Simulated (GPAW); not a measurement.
## Near-edge structure at the Cu K edge of CuSe2 (Pnnm)

What does one-electron theory with a core hole give for the Cu K edge of CuSe2 (Pnnm)?

Main program and level: GPAW 26.7.0; X-ray absorption from dipole matrix elements to empty bands, plane-wave PAW LDA.

This is a report of a sequence of runs, with most program output left out.

**1. The structure**

The structure is orthorhombic, space group Pnnm (No. 58). The conventional cell has a = 5.025 Å, b = 6.194 Å, c = 3.745 Å, α = 90.00°, β = 90.00°, γ = 90.00°. Nearest to Se lie 1 Se at 2.33 Å and 3 Cu at 2.56 Å. Nearest to Cu lie 6 Se at 2.56 Å. Farther neighbours and most contacts between anions are not listed.

Structure file:

```cif
data_structure
_symmetry_space_group_name_H-M 'P 1'
_symmetry_Int_Tables_number 1
_cell_length_a 5.0252
_cell_length_b 6.1941
_cell_length_c 3.7447
_cell_angle_alpha 90.000
_cell_angle_beta 90.000
_cell_angle_gamma 90.000
_cell_volume 116.56
loop_
_atom_site_label
_atom_site_type_symbol
_atom_site_fract_x
_atom_site_fract_y
_atom_site_fract_z
_atom_site_occupancy
Se1 Se 0.68350 0.11510 0.50000 1
Se2 Se 0.31650 0.88490 0.50000 1
Se3 Se 0.18350 0.38490 0.00000 1
Se4 Se 0.81650 0.61510 0.00000 1
Cu5 Cu 0.50000 0.50000 0.50000 1
Cu6 Cu 0.00000 0.00000 0.00000 1
```

**2. The field without a hole**

The ground state comes first: it tells whether the system has a gap, which decides how the excited electron is treated.

The input, scf.py:

```python
import numpy as np
from ase import Atoms
from ase.parallel import parprint, paropen
from gpaw import GPAW, PW, FermiDirac, Mixer, MixerDif, setup_paths
from gpaw.test import gen
setup_paths.insert(0, '.')
gen('Cu', name='nch1s', xcname='LDA', corehole=(1, 0, 0), write_xml=True)
from gpaw.mpi import world
world.barrier()

atoms = Atoms('Se4Cu2',
    cell=[[5.0252, 0, 0],
     [0, 6.1941, 0],
     [0, 0, 3.7447]],
    scaled_positions=[[0.6835, 0.1151, 0.5],
     [0.3165, 0.8849, 0.5],
     [0.1835, 0.3849, 0],
     [0.8165, 0.6151, 0],
     [0.5, 0.5, 0.5],
     [0, 0, 0]],
    pbc=True)
atoms.calc = calc = GPAW(legacy_gpaw=True, mode=PW(430), xc='LDA', setups={4: 'nch1s'},
    kpts={'size': (5, 4, 7), 'gamma': True}, occupations=FermiDirac(0.05),
    charge=0, mixer=Mixer(0.1, 5, 50), maxiter=150,
    convergence={'density': 0.0001}, txt='scf.txt')
energy = atoms.get_potential_energy() + calc.get_reference_energy()
ef = calc.get_fermi_level()
out = dict(energy=energy, fermi=ef, forces=atoms.get_forces().tolist())
parprint(f'all-electron energy {energy:.4f} eV, Fermi level {ef:.4f} eV')
ev = np.array([[calc.get_eigenvalues(k, s) for k in range(len(calc.get_ibz_k_points()))] for s in range(calc.get_number_of_spins())])
out['homo'], out['lumo'], out['counts'] = ev[ev < ef].max(), ev[ev > ef].min(), sorted(set((ev < ef).sum((0, 2)).tolist()))
out['filled'] = (ev[:, 0] < ef).sum(1).tolist()
import json
with paropen('out.json', 'w') as f:
    json.dump(out, f)
```

On the command line:

```
$ OMP_NUM_THREADS=1 mpirun -n 4 gpaw python scf.py
```

The job ended after 15 s (4 MPI ranks of Arm Neoverse V2, shared host; peak memory 0.21 GiB; 61 s of CPU time).

The mesh shows no gap, so the system is treated as a metal and the core electron is put at the Fermi level (neutral cell).

**3. Spectrum without a core hole, Cu atom 5**

Without a hole the spectrum is the empty density of states of the right symmetry on the absorber, weighted by matrix elements. It needs only the small cell and serves as the baseline. The data set with a hole of occupation 0 only carries the core orbital.

The absorber has 6 Se at 2.56 Å (octahedral, site symmetry 2/m).

The input, xas.py:

```python
import numpy as np
from ase import Atoms
from ase.parallel import parprint, paropen
from gpaw import GPAW, PW, FermiDirac, Mixer, MixerDif, setup_paths
from gpaw.test import gen
setup_paths.insert(0, '.')
gen('Cu', name='nch1s', xcname='LDA', corehole=(1, 0, 0), write_xml=True)
from gpaw.mpi import world
world.barrier()

atoms = Atoms('Se4Cu2',
    cell=[[5.0252, 0, 0],
     [0, 6.1941, 0],
     [0, 0, 3.7447]],
    scaled_positions=[[0.6835, 0.1151, 0.5],
     [0.3165, 0.8849, 0.5],
     [0.1835, 0.3849, 0],
     [0.8165, 0.6151, 0],
     [0.5, 0.5, 0.5],
     [0, 0, 0]],
    pbc=True)
atoms.calc = calc = GPAW(legacy_gpaw=True, mode=PW(430), xc='LDA', setups={4: 'nch1s'},
    kpts={'size': (7, 6, 9), 'gamma': True}, occupations=FermiDirac(0.1),
    charge=0, mixer=Mixer(0.1, 5, 50), maxiter=150,
    convergence={'density': 0.0001}, txt='scf.txt')
energy = atoms.get_potential_energy() + calc.get_reference_energy()
ef = calc.get_fermi_level()
out = dict(energy=energy, fermi=ef, forces=atoms.get_forces().tolist())
parprint(f'all-electron energy {energy:.4f} eV, Fermi level {ef:.4f} eV')
ev = np.array([[calc.get_eigenvalues(k, s) for k in range(len(calc.get_ibz_k_points()))] for s in range(calc.get_number_of_spins())])
out['homo'], out['lumo'], out['counts'] = ev[ev < ef].max(), ev[ev > ef].min(), sorted(set((ev < ef).sum((0, 2)).tolist()))
out['filled'] = (ev[:, 0] < ef).sum(1).tolist()

from ase.units import Ha
from gpaw.xas import dipole_matrix_elements
nb = int(calc.get_number_of_electrons() / 2) + 72
top, nb = nb, nb + 8 + nb // 12
nscf = calc.fixed_density(kpts={'size': (5, 4, 7), 'gamma': True}, nbands=nb,
    convergence={'bands': top, 'eigenstates': 1e-5}, maxiter=60, txt='nscf.txt')
cell = atoms.cell.array
ops = [cell.T @ U.T @ np.linalg.inv(cell.T) for U in nscf.wfs.kd.symmetry.op_scc]
E = np.arange(-25, 34, 0.1)
fwhm = np.interp(E, [4, 25], [1.55, 3.5])
Y, X, zero, highest = 0, 0, 1e9, 1e9
for spin in range(nscf.get_number_of_spins()):
    wfs = nscf.wfs
    A = dipole_matrix_elements(wfs.setups[4])
    eps = np.zeros((wfs.kd.nibzkpts, nb))
    d = np.zeros((3, A.shape[1], wfs.kd.nibzkpts, nb), complex)
    for kpt in wfs.kpt_u:
        if kpt.s == spin and 4 in kpt.P_ani:
            eps[kpt.k] = kpt.eps_n * Ha
            d[:, :, kpt.k] = (kpt.weight * wfs.nspins / 2) ** 0.5 * np.inner(A, kpt.P_ani[4])
    world.sum(eps)
    world.sum(d)
    T = np.einsum('amkn,bmkn->abkn', d, d.conj()).real
    T = sum(np.einsum('ai,ijkn,bj->abkn', R, T, R) for R in ops) / len(ops)
    empty = eps > ef
    zero, highest = min(zero, eps[empty].min()), min(highest, eps[:, top - 1].min())
    lines = [(eps, T, empty)] if spin == 0 else lines + [(eps, T, empty)]
for eps, T, empty in lines:
    f = np.einsum('aakn->akn', T).reshape(3, -1)
    x = eps.ravel() - zero
    w = np.interp(x, E, fwhm) / 2.35482
    g = np.exp(-0.5 * ((E[:, None] - x) / w) ** 2) / (w * (2 * np.pi) ** 0.5)
    Y = Y + (f * empty.ravel()) @ g.T
    X = X + (f * ~empty.ravel()) @ g.T
out.update(E=E.round(2).tolist(), xas=Y.tolist(), xes=X.tolist(), zero=zero, valid=highest - zero, nk=len(eps), nb=nb)
for i in range(0, len(E), 10):
    parprint(f'{E[i]:7.2f}', *(f'{v:10.3e}' for v in Y[:, i]))
import json
with paropen('out.json', 'w') as f:
    json.dump(out, f)
```

On the command line:

```
$ OMP_NUM_THREADS=1 mpirun -n 4 gpaw python xas.py
```

Run time: 69 s. Hardware: 4 MPI ranks; peak memory 0.36 GiB; 4.6 min of CPU time.

The Cu K spectrum, Cu atom 5, no core hole (energy from the lowest empty level; intensity scaled to a mean of 1 over the first 20 eV; polarised curves are means over the symmetry-equivalent atoms):

| E (eV) | isotropic | ε ∥ x | ε ∥ y | ε ∥ z |
| --- | --- | --- | --- | --- |
| -2.0 | 0.00 | 0.00 | 0.00 | 0.00 |
| -1.5 | 0.00 | 0.00 | 0.00 | 0.00 |
| -1.0 | 0.01 | 0.01 | 0.01 | 0.01 |
| -0.5 | 0.03 | 0.02 | 0.03 | 0.04 |
| 0.0 | 0.06 | 0.05 | 0.07 | 0.08 |
| 0.5 | 0.09 | 0.07 | 0.08 | 0.10 |
| 1.0 | 0.10 | 0.11 | 0.09 | 0.11 |
| 1.5 | 0.12 | 0.14 | 0.10 | 0.13 |
| 2.0 | 0.12 | 0.13 | 0.09 | 0.12 |
| 2.5 | 0.08 | 0.09 | 0.07 | 0.09 |
| 3.0 | 0.06 | 0.06 | 0.05 | 0.08 |
| 3.5 | 0.10 | 0.10 | 0.09 | 0.11 |
| 4.0 | 0.19 | 0.20 | 0.21 | 0.17 |
| 4.5 | 0.36 | 0.39 | 0.42 | 0.26 |
| 5.0 | 0.61 | 0.67 | 0.72 | 0.43 |
| 5.5 | 0.94 | 1.01 | 1.03 | 0.78 |
| 6.0 | 1.32 | 1.33 | 1.30 | 1.32 |
| 6.5 | 1.67 | 1.59 | 1.50 | 1.93 |
| 7.0 | 1.91 | 1.78 | 1.63 | 2.31 |
| 7.5 | 1.93 | 1.88 | 1.65 | 2.25 |
| 8.0 | 1.77 | 1.83 | 1.63 | 1.85 |
| 8.5 | 1.55 | 1.66 | 1.60 | 1.39 |
| 9.0 | 1.37 | 1.47 | 1.56 | 1.08 |
| 9.5 | 1.28 | 1.34 | 1.52 | 0.96 |
| 10.0 | 1.25 | 1.30 | 1.49 | 0.96 |
| 10.5 | 1.27 | 1.31 | 1.46 | 1.04 |
| 11.0 | 1.31 | 1.31 | 1.44 | 1.16 |
| 11.5 | 1.34 | 1.30 | 1.41 | 1.31 |
| 12.0 | 1.36 | 1.31 | 1.35 | 1.42 |
| 12.5 | 1.37 | 1.32 | 1.29 | 1.49 |
| 13.0 | 1.36 | 1.33 | 1.24 | 1.52 |
| 13.5 | 1.34 | 1.30 | 1.22 | 1.49 |
| 14.0 | 1.29 | 1.25 | 1.20 | 1.44 |
| 14.5 | 1.23 | 1.18 | 1.17 | 1.35 |
| 15.0 | 1.17 | 1.13 | 1.15 | 1.24 |
| 15.5 | 1.13 | 1.10 | 1.14 | 1.14 |
| 16.0 | 1.10 | 1.10 | 1.14 | 1.05 |
| 16.5 | 1.08 | 1.09 | 1.14 | 1.00 |
| 17.0 | 1.06 | 1.06 | 1.13 | 0.98 |
| 17.5 | 1.03 | 1.02 | 1.09 | 0.99 |
| 18.0 | 1.01 | 0.98 | 1.04 | 1.02 |
| 18.5 | 1.00 | 0.95 | 0.99 | 1.06 |
| 19.0 | 1.00 | 0.95 | 0.95 | 1.10 |
| 19.5 | 1.01 | 0.97 | 0.94 | 1.12 |
| 20.0 | 1.03 | 1.01 | 0.95 | 1.12 |
| 20.5 | 1.05 | 1.04 | 0.99 | 1.11 |
| 21.0 | 1.07 | 1.08 | 1.03 | 1.10 |
| 21.5 | 1.08 | 1.10 | 1.07 | 1.08 |
| 22.0 | 1.09 | 1.11 | 1.09 | 1.07 |
| 22.5 | 1.10 | 1.12 | 1.10 | 1.07 |
| 23.0 | 1.09 | 1.12 | 1.09 | 1.07 |
| 23.5 | 1.09 | 1.12 | 1.07 | 1.07 |
| 24.0 | 1.08 | 1.11 | 1.06 | 1.06 |
| 24.5 | 1.07 | 1.10 | 1.06 | 1.06 |
| 25.0 | 1.07 | 1.08 | 1.06 | 1.06 |
| 25.5 | 1.07 | 1.07 | 1.09 | 1.06 |
| 26.0 | 1.08 | 1.07 | 1.12 | 1.06 |
| 26.5 | 1.10 | 1.07 | 1.14 | 1.07 |
| 27.0 | 1.11 | 1.08 | 1.17 | 1.08 |
| 27.5 | 1.12 | 1.09 | 1.17 | 1.09 |
| 28.0 | 1.12 | 1.11 | 1.16 | 1.10 |
| 28.5 | 1.12 | 1.12 | 1.14 | 1.09 |
| 29.0 | 1.11 | 1.12 | 1.12 | 1.08 |
| 29.5 | 1.09 | 1.12 | 1.09 | 1.05 |
| 30.0 | 1.07 | 1.11 | 1.07 | 1.02 |
| 30.5 | 1.05 | 1.09 | 1.05 | 1.00 |
| 31.0 | 1.03 | 1.07 | 1.04 | 0.98 |
| 31.5 | 1.01 | 1.04 | 1.03 | 0.96 |

Main maxima below 30 eV (height): 1.6 eV (0.12), 7.2 eV (1.94), 12.6 eV (1.37) and 28.0 eV (1.12). A K edge sees empty p states on the absorber.

The same matrix elements for filled bands give the Cu K emission of Cu atom 5 (ground-state approximation; energy from the lowest empty level, largest value 1):

| E (eV) | emission |
| --- | --- |
| -24.00 | 0.00 |
| -23.25 | 0.00 |
| -22.50 | 0.00 |
| -21.75 | 0.00 |
| -21.00 | 0.00 |
| -20.25 | 0.00 |
| -19.50 | 0.00 |
| -18.75 | 0.00 |
| -18.00 | 0.00 |
| -17.25 | 0.00 |
| -16.50 | 0.01 |
| -15.75 | 0.03 |
| -15.00 | 0.07 |
| -14.25 | 0.05 |
| -13.50 | 0.03 |
| -12.75 | 0.10 |
| -12.00 | 0.14 |
| -11.25 | 0.06 |
| -10.50 | 0.01 |
| -9.75 | 0.00 |
| -9.00 | 0.00 |
| -8.25 | 0.00 |
| -7.50 | 0.03 |
| -6.75 | 0.15 |
| -6.00 | 0.32 |
| -5.25 | 0.42 |
| -4.50 | 0.59 |
| -3.75 | 0.85 |
| -3.00 | 1.00 |
| -2.25 | 0.90 |
| -1.50 | 0.70 |
| -0.75 | 0.52 |
| 0.00 | 0.28 |
| 0.75 | 0.07 |
| 1.50 | 0.01 |
| 2.25 | 0.00 |
| 3.00 | 0.00 |

Emission maxima: -12.2 eV (0.15) and -3.0 eV (1.00).

**4. Reference energy of the supercell**

The photon energy needs a difference of total energies, so the cell and mesh of the coming hole run are first run without a hole.

Edit scf.py of step 2 so:

```diff
@@ -10,15 +10,33 @@
 
-atoms = Atoms('Se4Cu2',
-    cell=[[5.0252, 0, 0],
-     [0, 6.1941, 0],
-     [0, 0, 3.7447]],
-    scaled_positions=[[0.6835, 0.1151, 0.5],
-     [0.3165, 0.8849, 0.5],
-     [0.1835, 0.3849, 0],
-     [0.8165, 0.6151, 0],
-     [0.5, 0.5, 0.5],
-     [0, 0, 0]],
+atoms = Atoms('Se16Cu8',
+    cell=[[-5.0252, 6.1941, 0],
+     [-5.0252, -6.1941, 0],
+     [5.0252, 0, 7.4894]],
+    scaled_positions=[[0.8408, 0.7257, 0.25],
+     [0.3408, 0.2257, 0.25],
+     [0.0908, 0.9757, 0.75],
+     [0.5908, 0.4757, 0.75],
+     [0.4092, 0.5243, 0.25],
+     [0.9092, 0.0243, 0.25],
+     [0.6592, 0.7743, 0.75],
+     [0.1592, 0.2743, 0.75],
+     [0.1007, 0.7158, 0],
+     [0.6007, 0.2158, 0],
+     [0.3507, 0.9658, 0.5],
+     [0.8507, 0.4658, 0.5],
+     [0.8993, 0.2842, 0],
+     [0.3993, 0.7842, 0],
+     [0.1493, 0.5342, 0.5],
+     [0.6493, 0.0342, 0.5],
+     [0.125, 0.625, 0.25],
+     [0.625, 0.125, 0.25],
+     [0.375, 0.875, 0.75],
+     [0.875, 0.375, 0.75],
+     [0, 0, 0],
+     [0.5, 0.5, 0],
+     [0.25, 0.25, 0.5],
+     [0.75, 0.75, 0.5]],
     pbc=True)
-atoms.calc = calc = GPAW(legacy_gpaw=True, mode=PW(430), xc='LDA', setups={4: 'nch1s'},
-    kpts={'size': (5, 4, 7), 'gamma': True}, occupations=FermiDirac(0.05),
+atoms.calc = calc = GPAW(legacy_gpaw=True, mode=PW(430), xc='LDA', setups={16: 'nch1s'},
+    kpts={'size': (4, 4, 4), 'gamma': True}, occupations=FermiDirac(0.1),
     charge=0, mixer=Mixer(0.1, 5, 50), maxiter=150,
```

On the command line:

```
$ OMP_NUM_THREADS=1 mpirun -n 4 gpaw python scf.py
```

Wall time 4.1 min (4 MPI ranks); peak memory 0.58 GiB.

Reference energy: -1415989.009 eV with the cores included.

**5. Spectrum with XCH, Cu atom 5**

The holes are 8.0 Å apart. In GPAW the data set carries the hole's charge, so charge=0 means a charged cell and charge=-1 a neutral one. The excited electron is kept in the cell, where it fills the lowest empty states and screens the hole. After the field has converged, empty bands are computed with the density fixed and the dipole matrix elements are summed.

Edit xas.py of step 3 so:

```diff
@@ -6,3 +6,3 @@
 setup_paths.insert(0, '.')
-gen('Cu', name='nch1s', xcname='LDA', corehole=(1, 0, 0), write_xml=True)
+gen('Cu', name='fch1s', xcname='LDA', corehole=(1, 0, 1), write_xml=True)
 from gpaw.mpi import world
@@ -10,16 +10,34 @@
 
-atoms = Atoms('Se4Cu2',
-    cell=[[5.0252, 0, 0],
-     [0, 6.1941, 0],
-     [0, 0, 3.7447]],
-    scaled_positions=[[0.6835, 0.1151, 0.5],
-     [0.3165, 0.8849, 0.5],
-     [0.1835, 0.3849, 0],
-     [0.8165, 0.6151, 0],
-     [0.5, 0.5, 0.5],
-     [0, 0, 0]],
+atoms = Atoms('Se16Cu8',
+    cell=[[-5.0252, 6.1941, 0],
+     [-5.0252, -6.1941, 0],
+     [5.0252, 0, 7.4894]],
+    scaled_positions=[[0.8408, 0.7257, 0.25],
+     [0.3408, 0.2257, 0.25],
+     [0.0908, 0.9757, 0.75],
+     [0.5908, 0.4757, 0.75],
+     [0.4092, 0.5243, 0.25],
+     [0.9092, 0.0243, 0.25],
+     [0.6592, 0.7743, 0.75],
+     [0.1592, 0.2743, 0.75],
+     [0.1007, 0.7158, 0],
+     [0.6007, 0.2158, 0],
+     [0.3507, 0.9658, 0.5],
+     [0.8507, 0.4658, 0.5],
+     [0.8993, 0.2842, 0],
+     [0.3993, 0.7842, 0],
+     [0.1493, 0.5342, 0.5],
+     [0.6493, 0.0342, 0.5],
+     [0.125, 0.625, 0.25],
+     [0.625, 0.125, 0.25],
+     [0.375, 0.875, 0.75],
+     [0.875, 0.375, 0.75],
+     [0, 0, 0],
+     [0.5, 0.5, 0],
+     [0.25, 0.25, 0.5],
+     [0.75, 0.75, 0.5]],
     pbc=True)
-atoms.calc = calc = GPAW(legacy_gpaw=True, mode=PW(430), xc='LDA', setups={4: 'nch1s'},
-    kpts={'size': (7, 6, 9), 'gamma': True}, occupations=FermiDirac(0.1),
-    charge=0, mixer=Mixer(0.1, 5, 50), maxiter=150,
+atoms.calc = calc = GPAW(legacy_gpaw=True, mode=PW(430), xc='LDA', setups={16: 'fch1s'},
+    kpts={'size': (4, 4, 4), 'gamma': True}, occupations=FermiDirac(0.1),
+    charge=-1, mixer=Mixer(0.1, 5, 50), maxiter=150,
     convergence={'density': 0.0001}, txt='scf.txt')
@@ -35,5 +53,5 @@
 from gpaw.xas import dipole_matrix_elements
-nb = int(calc.get_number_of_electrons() / 2) + 72
+nb = int(calc.get_number_of_electrons() / 2) + 279
 top, nb = nb, nb + 8 + nb // 12
-nscf = calc.fixed_density(kpts={'size': (5, 4, 7), 'gamma': True}, nbands=nb,
+nscf = calc.fixed_density(kpts={'size': (4, 4, 4), 'gamma': True}, nbands=nb,
     convergence={'bands': top, 'eigenstates': 1e-5}, maxiter=60, txt='nscf.txt')
@@ -41,3 +59,3 @@
 ops = [cell.T @ U.T @ np.linalg.inv(cell.T) for U in nscf.wfs.kd.symmetry.op_scc]
-E = np.arange(-25, 34, 0.1)
+E = np.arange(-6, 34, 0.1)
 fwhm = np.interp(E, [4, 25], [1.55, 3.5])
@@ -46,3 +64,3 @@
     wfs = nscf.wfs
-    A = dipole_matrix_elements(wfs.setups[4])
+    A = dipole_matrix_elements(wfs.setups[16])
     eps = np.zeros((wfs.kd.nibzkpts, nb))
@@ -50,5 +68,5 @@
     for kpt in wfs.kpt_u:
-        if kpt.s == spin and 4 in kpt.P_ani:
+        if kpt.s == spin and 16 in kpt.P_ani:
             eps[kpt.k] = kpt.eps_n * Ha
-            d[:, :, kpt.k] = (kpt.weight * wfs.nspins / 2) ** 0.5 * np.inner(A, kpt.P_ani[4])
+            d[:, :, kpt.k] = (kpt.weight * wfs.nspins / 2) ** 0.5 * np.inner(A, kpt.P_ani[16])
     world.sum(eps)
```

On the command line:

```
$ OMP_NUM_THREADS=1 mpirun -n 4 gpaw python xas.py
```

Run time: 21 min. Hardware: 4 MPI ranks; peak memory 1.3 GiB; 83 min of CPU time.

The Cu K spectrum, Cu atom 5, excited-electron core hole (neutral cell) (energy from the lowest empty level; intensity scaled to a mean of 1 over the first 20 eV; polarised curves are means over the symmetry-equivalent atoms):

| E (eV) | isotropic | ε ∥ x | ε ∥ y | ε ∥ z |
| --- | --- | --- | --- | --- |
| -2.0 | 0.00 | 0.00 | 0.00 | 0.00 |
| -1.5 | 0.00 | 0.00 | 0.00 | 0.00 |
| -1.0 | 0.01 | 0.01 | 0.01 | 0.01 |
| -0.5 | 0.03 | 0.02 | 0.03 | 0.04 |
| 0.0 | 0.06 | 0.05 | 0.06 | 0.08 |
| 0.5 | 0.09 | 0.09 | 0.09 | 0.10 |
| 1.0 | 0.12 | 0.13 | 0.11 | 0.12 |
| 1.5 | 0.14 | 0.16 | 0.12 | 0.14 |
| 2.0 | 0.13 | 0.15 | 0.11 | 0.14 |
| 2.5 | 0.10 | 0.11 | 0.08 | 0.11 |
| 3.0 | 0.09 | 0.09 | 0.08 | 0.11 |
| 3.5 | 0.17 | 0.18 | 0.17 | 0.18 |
| 4.0 | 0.37 | 0.39 | 0.41 | 0.30 |
| 4.5 | 0.71 | 0.78 | 0.82 | 0.52 |
| 5.0 | 1.18 | 1.30 | 1.30 | 0.93 |
| 5.5 | 1.69 | 1.76 | 1.70 | 1.62 |
| 6.0 | 2.10 | 2.03 | 1.91 | 2.36 |
| 6.5 | 2.26 | 2.12 | 1.96 | 2.72 |
| 7.0 | 2.16 | 2.08 | 1.89 | 2.52 |
| 7.5 | 1.87 | 1.91 | 1.75 | 1.95 |
| 8.0 | 1.55 | 1.66 | 1.62 | 1.37 |
| 8.5 | 1.31 | 1.40 | 1.53 | 1.00 |
| 9.0 | 1.18 | 1.23 | 1.45 | 0.85 |
| 9.5 | 1.13 | 1.17 | 1.38 | 0.85 |
| 10.0 | 1.14 | 1.17 | 1.33 | 0.93 |
| 10.5 | 1.17 | 1.17 | 1.30 | 1.05 |
| 11.0 | 1.20 | 1.16 | 1.26 | 1.18 |
| 11.5 | 1.22 | 1.16 | 1.20 | 1.30 |
| 12.0 | 1.23 | 1.17 | 1.14 | 1.38 |
| 12.5 | 1.22 | 1.17 | 1.09 | 1.40 |
| 13.0 | 1.19 | 1.15 | 1.05 | 1.36 |
| 13.5 | 1.14 | 1.10 | 1.04 | 1.28 |
| 14.0 | 1.09 | 1.05 | 1.03 | 1.19 |
| 14.5 | 1.04 | 1.00 | 1.02 | 1.10 |
| 15.0 | 1.00 | 0.97 | 1.00 | 1.01 |
| 15.5 | 0.96 | 0.96 | 1.00 | 0.94 |
| 16.0 | 0.94 | 0.95 | 0.99 | 0.89 |
| 16.5 | 0.93 | 0.93 | 0.98 | 0.87 |
| 17.0 | 0.91 | 0.91 | 0.96 | 0.87 |
| 17.5 | 0.91 | 0.89 | 0.93 | 0.90 |
| 18.0 | 0.90 | 0.87 | 0.90 | 0.94 |
| 18.5 | 0.90 | 0.87 | 0.88 | 0.97 |
| 19.0 | 0.91 | 0.88 | 0.86 | 1.00 |
| 19.5 | 0.93 | 0.91 | 0.87 | 1.01 |
| 20.0 | 0.95 | 0.94 | 0.89 | 1.01 |
| 20.5 | 0.97 | 0.98 | 0.92 | 1.00 |
| 21.0 | 0.98 | 1.01 | 0.95 | 0.99 |
| 21.5 | 1.00 | 1.03 | 0.98 | 0.98 |
| 22.0 | 1.00 | 1.04 | 1.00 | 0.98 |
| 22.5 | 1.00 | 1.03 | 1.01 | 0.97 |
| 23.0 | 1.00 | 1.02 | 1.01 | 0.96 |
| 23.5 | 0.99 | 1.01 | 1.00 | 0.96 |
| 24.0 | 0.98 | 1.00 | 0.99 | 0.96 |
| 24.5 | 0.98 | 0.99 | 0.99 | 0.96 |
| 25.0 | 0.98 | 0.99 | 1.00 | 0.97 |
| 25.5 | 0.99 | 0.98 | 1.01 | 0.98 |
| 26.0 | 1.00 | 0.99 | 1.03 | 0.99 |
| 26.5 | 1.01 | 0.99 | 1.04 | 0.99 |
| 27.0 | 1.02 | 1.00 | 1.05 | 0.99 |
| 27.5 | 1.02 | 1.01 | 1.05 | 0.99 |
| 28.0 | 1.01 | 1.02 | 1.04 | 0.98 |
| 28.5 | 1.01 | 1.02 | 1.03 | 0.97 |
| 29.0 | 1.00 | 1.02 | 1.01 | 0.95 |
| 29.5 | 0.98 | 1.02 | 0.99 | 0.94 |
| 30.0 | 0.97 | 1.00 | 0.98 | 0.93 |
| 30.5 | 0.95 | 0.98 | 0.96 | 0.91 |
| 31.0 | 0.93 | 0.95 | 0.94 | 0.90 |
| 31.5 | 0.91 | 0.93 | 0.91 | 0.89 |
| 32.0 | 0.90 | 0.91 | 0.89 | 0.89 |

Main maxima below 30 eV (height): 1.6 eV (0.14), 6.6 eV (2.27), 12.0 eV (1.23) and 27.4 eV (1.02). 

The total-energy difference is 8991.04 eV. One term is added: -29.79 eV, since the hole is spin-paired here and a spin-polarised one costs that much less in the free atom (computed apart). The photon energy is then 8961.25 eV. The tabulated edge of the element is 8979 eV. The functional leaves an error in such absolute values: in the free atom LDA prices this hole 18.3 eV below PBE (computed apart), and PBE is itself good to a few eV.

[end of part 1 of 2]

[Logs are printed without paths, hosts, clocks, repeated set-up lines and the standing remarks that a program may print on its own settings, such as how far it seeks lower states.]

[Hosts, paths, dates, database ids (printed as entryN), source tags and the programs' standing remarks are cut or masked in the printed files.]

[Lists of maxima count a maximum above −3 eV only where it reaches 4 % of the highest in the window and stands out from its surroundings by 2 % of it (1.5 % where it reaches 55 %); shoulders and weaker maxima are passed over, and of the rest the first, up to two pre-edge ones and the few strongest are named.]
